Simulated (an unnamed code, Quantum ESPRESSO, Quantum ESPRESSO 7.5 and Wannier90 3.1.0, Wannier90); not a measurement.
# Ballistic channels from Wannier functions: zigzag Mg chain, bond 3.00 Å, width 0.8 Å

How many channels does the wire offer, and does a small Wannier basis get them right? The wire: zigzag Mg chain, bond 3.00 Å, width 0.8 Å.

Main program and level: Quantum ESPRESSO 7.5 and Wannier90 3.1.0; plane-wave DFT, LDA, GBRV ultrasoft pseudopotentials (cross-check by the unnamed code with PAW datasets).

## (1) The starting structure

The cell holds 2 atoms: 2 Mg. Cell: a = 9.000 Å, b = 8.000 Å, c = 5.783 Å, α = 90.0°, β = 90.0°, γ = 90.0°. Vacuum lies along a and b. The structure's axis is c.

## (2) Self-consistent run

scf.in

```
&control
  prefix = 'scf'
  outdir = './out'
  pseudo_dir = './pseudo'
  calculation = 'scf'
  tprnfor = .true.
/
&system
  ibrav = 0
  nat = 2
  ntyp = 1
  ecutwfc = 34
  ecutrho = 170
  occupations = 'smearing'
  smearing = 'mv'
  degauss = 0.005
/
&electrons
  conv_thr = 1e-07
  mixing_beta = 0.4
  electron_maxstep = 120
  mixing_mode = 'local-TF'
/
ATOMIC_SPECIES
  Mg  24.3050  mg_lda_v1.4.uspp.F.UPF
CELL_PARAMETERS angstrom
  9.00000000000000 0.00000000000000 0.00000000000000
  0.00000000000000 8.00000000000000 0.00000000000000
  0.00000000000000 0.00000000000000 5.78273291792038
ATOMIC_POSITIONS crystal
  Mg  -0.044444444400 0.000000000000 0.000000000000
  Mg  0.044444444400 0.000000000000 0.500000000000
K_POINTS automatic
  1 1 12 0 0 0
```

Command:

```
$ OMP_NUM_THREADS=1 mpirun -n 2 pw.x -nk 1 -in scf.in > scf.out
```

What it wrote:

```text
Program PWSCF v.7.5 starts
[citation notice left out]

     Parallel version (MPI & OpenMP), running on       2 processor cores
     Number of MPI processes:                 2
     Threads/MPI process:                     1

     MPI processes distributed on     1 nodes
[...]
Current dimensions of program PWSCF are:
     Max number of different atomic species (ntypx) = 10
     Max number of k-points (npk) =  40000
     Max angular momentum in pseudopotentials (lmaxx) =  4
     Message from routine setup:
     using ibrav=0 with symmetry is DISCOURAGED, use correct ibrav instead

     R & G space division:  proc/nbgrp/npool/nimage =       2
     Subspace diagonalization in iterative solution of the eigenvalue problem:
     a serial algorithm will be used

     Parallelization info
     --------------------
     sticks:   dense  smooth     PW     G-vecs:    dense   smooth      PW
     Min        1744    1393    384                52602    37627    5444
     Max        1745    1394    385                52603    37628    5445
     Sum        3489    2787    769               105205    75255   10889

     Using Slab Decomposition

     bravais-lattice index     =            0
     lattice parameter (alat)  =      17.0075  a.u.
     unit-cell volume          =    2809.7148 (a.u.)^3
     number of atoms/cell      =            2
     number of atomic types    =            1
     number of electrons       =        20.00
     number of Kohn-Sham states=           14
     kinetic-energy cutoff     =      34.0000  Ry
     charge density cutoff     =     170.0000  Ry
     scf convergence threshold =      1.0E-07
     mixing beta               =       0.4000
     number of iterations used =            8  local-TF  mixing
     Exchange-correlation=  SLA  PZ   NOGX NOGC
                           (   1   1   0   0   0   0   0)

     celldm(1)=  17.007535  celldm(2)=   0.000000  celldm(3)=   0.000000
     celldm(4)=   0.000000  celldm(5)=   0.000000  celldm(6)=   0.000000

     crystal axes: (cart. coord. in units of alat)
               a(1) = (   1.000000   0.000000   0.000000 )
               a(2) = (   0.000000   0.888889   0.000000 )
               a(3) = (   0.000000   0.000000   0.642526 )

     reciprocal axes: (cart. coord. in units 2 pi/alat)
               b(1) = (  1.000000  0.000000  0.000000 )
               b(2) = (  0.000000  1.125000  0.000000 )
               b(3) = (  0.000000  0.000000  1.556358 )

     PseudoPot. # 1 for Mg read from file:
     ./pseudo/mg_lda_v1.4.uspp.F.UPF
     Pseudo is Ultrasoft, Zval = 10.0
     Generated by new atomic code, or converted to UPF format
     Using radial grid of  821 points,  7 beta functions with:
                l(1) =   0
                l(2) =   0
                l(3) =   0
                l(4) =   1
                l(5) =   1
                l(6) =   2
                l(7) =   2
     Q(r) pseudized with  8 coefficients,  rinner =    1.200   1.200   1.200
                                                       1.200   1.200

     atomic species   valence    mass     pseudopotential
     Mg               10.00    24.30500     Mg( 1.00)

      8 Sym. Ops., with inversion, found ( 4 have fractional translation)

   Cartesian axes

     site n.     atom                  positions (alat units)
         1        Mg     tau(   1) = (  -0.0444444   0.0000000   0.0000000  )
         2        Mg     tau(   2) = (   0.0444444   0.0000000   0.3212629  )

     number of k points=     7  Marzari-Vanderbilt smearing, width (Ry)=  0.0050
                       cart. coord. in units 2pi/alat
        k(    1) = (   0.0000000   0.0000000   0.0000000), wk =   0.1666667
        k(    2) = (   0.0000000   0.0000000   0.1296965), wk =   0.3333333
        k(    3) = (   0.0000000   0.0000000   0.2593929), wk =   0.3333333
        k(    4) = (   0.0000000   0.0000000   0.3890894), wk =   0.3333333
        k(    5) = (   0.0000000   0.0000000   0.5187858), wk =   0.3333333
        k(    6) = (   0.0000000   0.0000000   0.6484823), wk =   0.3333333
        k(    7) = (   0.0000000   0.0000000  -0.7781788), wk =   0.1666667

     Dense  grid:   105205 G-vectors     FFT dimensions: (  72,  64,  48)

     Smooth grid:    75255 G-vectors     FFT dimensions: (  64,  60,  48)

     Estimated max dynamical RAM per process >     209.68 MB

     Estimated total dynamical RAM >     419.36 MB

     Initial potential from superposition of free atoms

     starting charge      19.3996, renormalised to      20.0000

     negative rho (up, down):  6.654E-06 0.000E+00
     Starting wfcs are   10 randomized atomic wfcs +    4 random wfcs

     total cpu time spent up to now is        1.0 secs

     per-process dynamical memory:    40.3 Mb

     Self-consistent Calculation

     iteration #  1     ecut=    34.00 Ry     beta= 0.40
     Davidson diagonalization with overlap
     ethr =  1.00E-02,  avg # of iterations =  8.0

     negative rho (up, down):  3.996E-03 0.000E+00

     total cpu time spent up to now is        3.8 secs

     total energy              =    -249.99338905 Ry
     estimated scf accuracy    <       0.30408333 Ry

     iteration #  2     ecut=    34.00 Ry     beta= 0.40
[...]
negative rho (up, down):  2.194E-02 0.000E+00

[...]
total energy              =    -249.89209401 Ry
     estimated scf accuracy    <       0.16497152 Ry

     iteration #  3     ecut=    34.00 Ry     beta= 0.40
[...]
negative rho (up, down):  2.104E-02 0.000E+00

[...]
total energy              =    -249.90900112 Ry
     estimated scf accuracy    <       0.01794306 Ry

     iteration #  4     ecut=    34.00 Ry     beta= 0.40
[...]
negative rho (up, down):  1.484E-02 0.000E+00

[...]
total energy              =    -249.90925738 Ry
     estimated scf accuracy    <       0.00148604 Ry

     iteration #  5     ecut=    34.00 Ry     beta= 0.40
[...]
negative rho (up, down):  1.373E-03 0.000E+00

[...]
total energy              =    -249.90904077 Ry
     estimated scf accuracy    <       0.00020500 Ry

     iteration #  6     ecut=    34.00 Ry     beta= 0.40
[...]
negative rho (up, down):  9.912E-05 0.000E+00

[...]
total energy              =    -249.90905812 Ry
     estimated scf accuracy    <       0.00002625 Ry

     iteration #  7     ecut=    34.00 Ry     beta= 0.40
[...]
negative rho (up, down):  2.903E-06 0.000E+00

[...]
total energy              =    -249.90907076 Ry
     estimated scf accuracy    <       0.00000784 Ry

     iteration #  8     ecut=    34.00 Ry     beta= 0.40
[...]
negative rho (up, down):  6.018E-06 0.000E+00

[...]
End of self-consistent calculation

          k = 0.0000 0.0000 0.0000 (  9375 PWs)   bands (ev):

   -78.0613 -78.0589 -45.5216 -45.5187 -45.5078 -45.5074 -45.4587 -45.4281
    -5.4348  -1.8217  -1.4479  -1.3622  -0.3682   0.0665

          k = 0.0000 0.0000 0.1297 (  9413 PWs)   bands (ev):

   -78.0612 -78.0590 -45.5216 -45.5188 -45.5079 -45.5076 -45.4585 -45.4286
    -5.4039  -2.0159  -1.5136  -1.3328  -0.0298   0.0924

          k = 0.0000 0.0000 0.2594 (  9370 PWs)   bands (ev):

   -78.0611 -78.0590 -45.5213 -45.5188 -45.5079 -45.5075 -45.4567 -45.4300
    -5.3113  -2.4931  -1.4682  -1.2446   0.1638   0.6335

          k = 0.0000 0.0000 0.3891 (  9398 PWs)   bands (ev):

   -78.0610 -78.0592 -45.5213 -45.5190 -45.5081 -45.5077 -45.4542 -45.4327
    -5.1573  -3.0117  -1.3335  -1.0977   0.2384   0.8296

          k = 0.0000 0.0000 0.5188 (  9390 PWs)   bands (ev):

   -78.0607 -78.0595 -45.5209 -45.5193 -45.5081 -45.5077 -45.4510 -45.4358
    -4.9425  -3.5015  -1.1352  -0.8925   0.1134   0.4868

          k = 0.0000 0.0000 0.6485 (  9386 PWs)   bands (ev):

   -78.0604 -78.0598 -45.5205 -45.5197 -45.5081 -45.5079 -45.4473 -45.4394
    -4.6679  -3.9447  -0.8796  -0.6296  -0.2245   0.0638

[...]
the Fermi energy is    -1.6311 ev

     WARNING: integrated charge=    20.00103499, expected=    20.00000000

!    total energy              =    -249.90906744 Ry
     estimated scf accuracy    <       0.00000009 Ry
     smearing contrib. (-TS)   =       0.00000422 Ry
     internal energy E=F+TS    =    -249.90907166 Ry

     The total energy is F=E-TS. E is the sum of the following terms:
     one-electron contribution =    -358.05980231 Ry
     hartree contribution      =     168.26763244 Ry
     xc contribution           =     -32.47344419 Ry
     ewald contribution        =     -27.64345760 Ry

     convergence has been achieved in   8 iterations

     Forces acting on atoms (cartesian axes, Ry/au):

     atom    1 type  1   force =     0.00197515    0.00000000    0.00000000
     atom    2 type  1   force =    -0.00197515    0.00000000    0.00000000

     Total force =     0.002793     Total SCF correction =     0.001241
     SCF correction compared to forces is large: reduce conv_thr to get better values

[...]
=------------------------------------------------------------------------------=
   JOB DONE.
=------------------------------------------------------------------------------=
```

Run time: 21 s. Hardware: 2 MPI ranks of Arm Neoverse N1, shared host; peak memory 0.49 GiB; 42 s of CPU time.

Numbers from this step:

| Property | Result |
| --- | --- |
| free energy | -3400.1861 eV |
| Fermi energy | -1.631 eV |

The program's own clock; routines nest. Time by routine:

```
  routine  wall time (s)  calls
    PWSCF          20.32      1
electrons          18.75      1
  c_bands           8.49      8
  cegterg           8.05     56
    h_psi           6.82    280
     fftw            6.4   5284
 vloc_psi            6.1    280
 sum_band           4.17      8
  mix_rho            3.3      8
     newd           2.97      9
     ffts           1.74    878
 init_run           0.92      1
   calbec           0.52    364
   forces           0.49      1
```

The run needed 8 iterations to bring the estimated error under 1e-07 Ry; the largest force on any atom, held or free, is 0.05 eV/Å.

## (3) Full uniform mesh without symmetry

Wannier90 needs the states on a whole uniform mesh, listed point by point, without symmetry.

nscf.in is the input of step 2 with these lines changed:

```diff
@@ -1,7 +1,6 @@
 &control
-  prefix = 'scf'
+  prefix = 'nscf'
   outdir = './out'
   pseudo_dir = './pseudo'
-  calculation = 'scf'
-  tprnfor = .true.
+  calculation = 'nscf'
 /
@@ -16,5 +15,8 @@
   degauss = 0.005
+  nosym = .true.
+  noinv = .true.
+  nbnd = 24
 /
 &electrons
-  conv_thr = 1e-07
+  conv_thr = 1e-09
   mixing_beta = 0.4
@@ -22,2 +24,3 @@
   mixing_mode = 'local-TF'
+  diago_full_acc = .true.
 /
@@ -32,3 +35,9 @@
   Mg  0.044444444400 0.000000000000 0.500000000000
-K_POINTS automatic
-  1 1 12 0 0 0
+K_POINTS crystal
+6
+  0.0000000000 0.0000000000 0.0000000000 0.1666666667
+  0.0000000000 0.0000000000 0.1666666667 0.1666666667
+  0.0000000000 0.0000000000 0.3333333333 0.1666666667
+  0.0000000000 0.0000000000 0.5000000000 0.1666666667
+  0.0000000000 0.0000000000 0.6666666667 0.1666666667
+  0.0000000000 0.0000000000 0.8333333333 0.1666666667
```

Command:

```
$ cp -r out/scf.save out/nscf.save
$ cp out/scf.xml out/nscf.xml
$ OMP_NUM_THREADS=1 mpirun -n 2 pw.x -nk 1 -in nscf.in > nscf.out
```

What it wrote:

```text
[banner, memory and clock lines left out]
Program PWSCF v.7.5 starts
[citation notice left out]

[...]
bravais-lattice index     =            0
     lattice parameter (alat)  =      17.0075  a.u.
     unit-cell volume          =    2809.7148 (a.u.)^3
     number of atoms/cell      =            2
     number of atomic types    =            1
     number of electrons       =        20.00
     number of Kohn-Sham states=           24
     kinetic-energy cutoff     =      34.0000  Ry
     charge density cutoff     =     170.0000  Ry
     Exchange-correlation=  SLA  PZ   NOGX NOGC
                           (   1   1   0   0   0   0   0)

[...]
PseudoPot. # 1 for Mg read from file:
     ./pseudo/mg_lda_v1.4.uspp.F.UPF
     Pseudo is Ultrasoft, Zval = 10.0
     Generated by new atomic code, or converted to UPF format
     Using radial grid of  821 points,  7 beta functions with:
                l(1) =   0
                l(2) =   0
                l(3) =   0
                l(4) =   1
                l(5) =   1
                l(6) =   2
                l(7) =   2
     Q(r) pseudized with  8 coefficients,  rinner =    1.200   1.200   1.200
                                                       1.200   1.200

     atomic species   valence    mass     pseudopotential
     Mg               10.00    24.30500     Mg( 1.00)

     No symmetry found

[...]
number of k points=     6  Marzari-Vanderbilt smearing, width (Ry)=  0.0050
[...]
Dense  grid:   105205 G-vectors     FFT dimensions: (  72,  64,  45)

     Smooth grid:    75255 G-vectors     FFT dimensions: (  64,  60,  45)

     The potential is recalculated from file :
     ./out/nscf.save/charge-density

     negative rho (up, down):  5.930E-06 0.000E+00
     Starting wfcs are   10 randomized atomic wfcs +   14 random wfcs

     Band Structure Calculation
     Davidson diagonalization with overlap

     ethr =  5.00E-12,  avg # of iterations = 55.2

     End of band structure calculation

          k = 0.0000 0.0000 0.0000 (  9375 PWs)   bands (ev):

   -78.0585 -78.0561 -45.5190 -45.5161 -45.5051 -45.5047 -45.4560 -45.4253
    -5.4346  -1.8216  -1.4476  -1.3625  -0.3683   0.0637   0.8877   1.7319
     2.3301   2.6175   2.8759   2.9511   3.0550   3.2267   3.3743   4.4619

          k = 0.0000 0.0000 0.2594 (  9370 PWs)   bands (ev):

   -78.0584 -78.0563 -45.5187 -45.5162 -45.5052 -45.5048 -45.4539 -45.4272
    -5.3110  -2.4928  -1.4683  -1.2449   0.1613   0.6335   0.9443   1.3844
     1.5152   2.3862   2.7352   3.0734   3.2009   3.2899   4.0501   4.1855

[...]
the Fermi energy is    -1.6064 ev
     (compare with:    -1.6311 eV, computed in scf)

[...]
```

Wall time 18 s (2 MPI ranks); peak memory 0.21 GiB.

Read from the output:

```
Fermi energy : -1.606 eV
```

The program's own clock; routines nest. Time by routine:

```
     routine  wall time (s)  calls
       PWSCF          17.25      1
   electrons          16.55      1
     c_bands          16.55      1
     cegterg          15.98     19
       h_psi          11.67    356
    vloc_psi          10.48    356
        fftw            9.4   7750
h_psi:calbec           0.58    356
      calbec           0.58    356
  add_vuspsi           0.56    356
       s_psi           0.55    356
    init_run           0.54      1
        newd           0.35      1
     cdiaghg           0.27    337
```

(Continued in part 2 of 5.)

[Logs are printed without paths, hosts, clocks, repeated set-up lines and the standing remarks that a program may print on its own settings, such as how far it seeks lower states.]

[Hosts, paths, dates, database ids (printed as entryN), source tags and the programs' standing remarks are cut or masked in the printed files.]

[Maps of the electrostatic potential energy from the unnamed code leave out the sawtooth potential of an applied field or a dipole correction, so their vacuum need not be flat; planar profiles and work functions include it.]
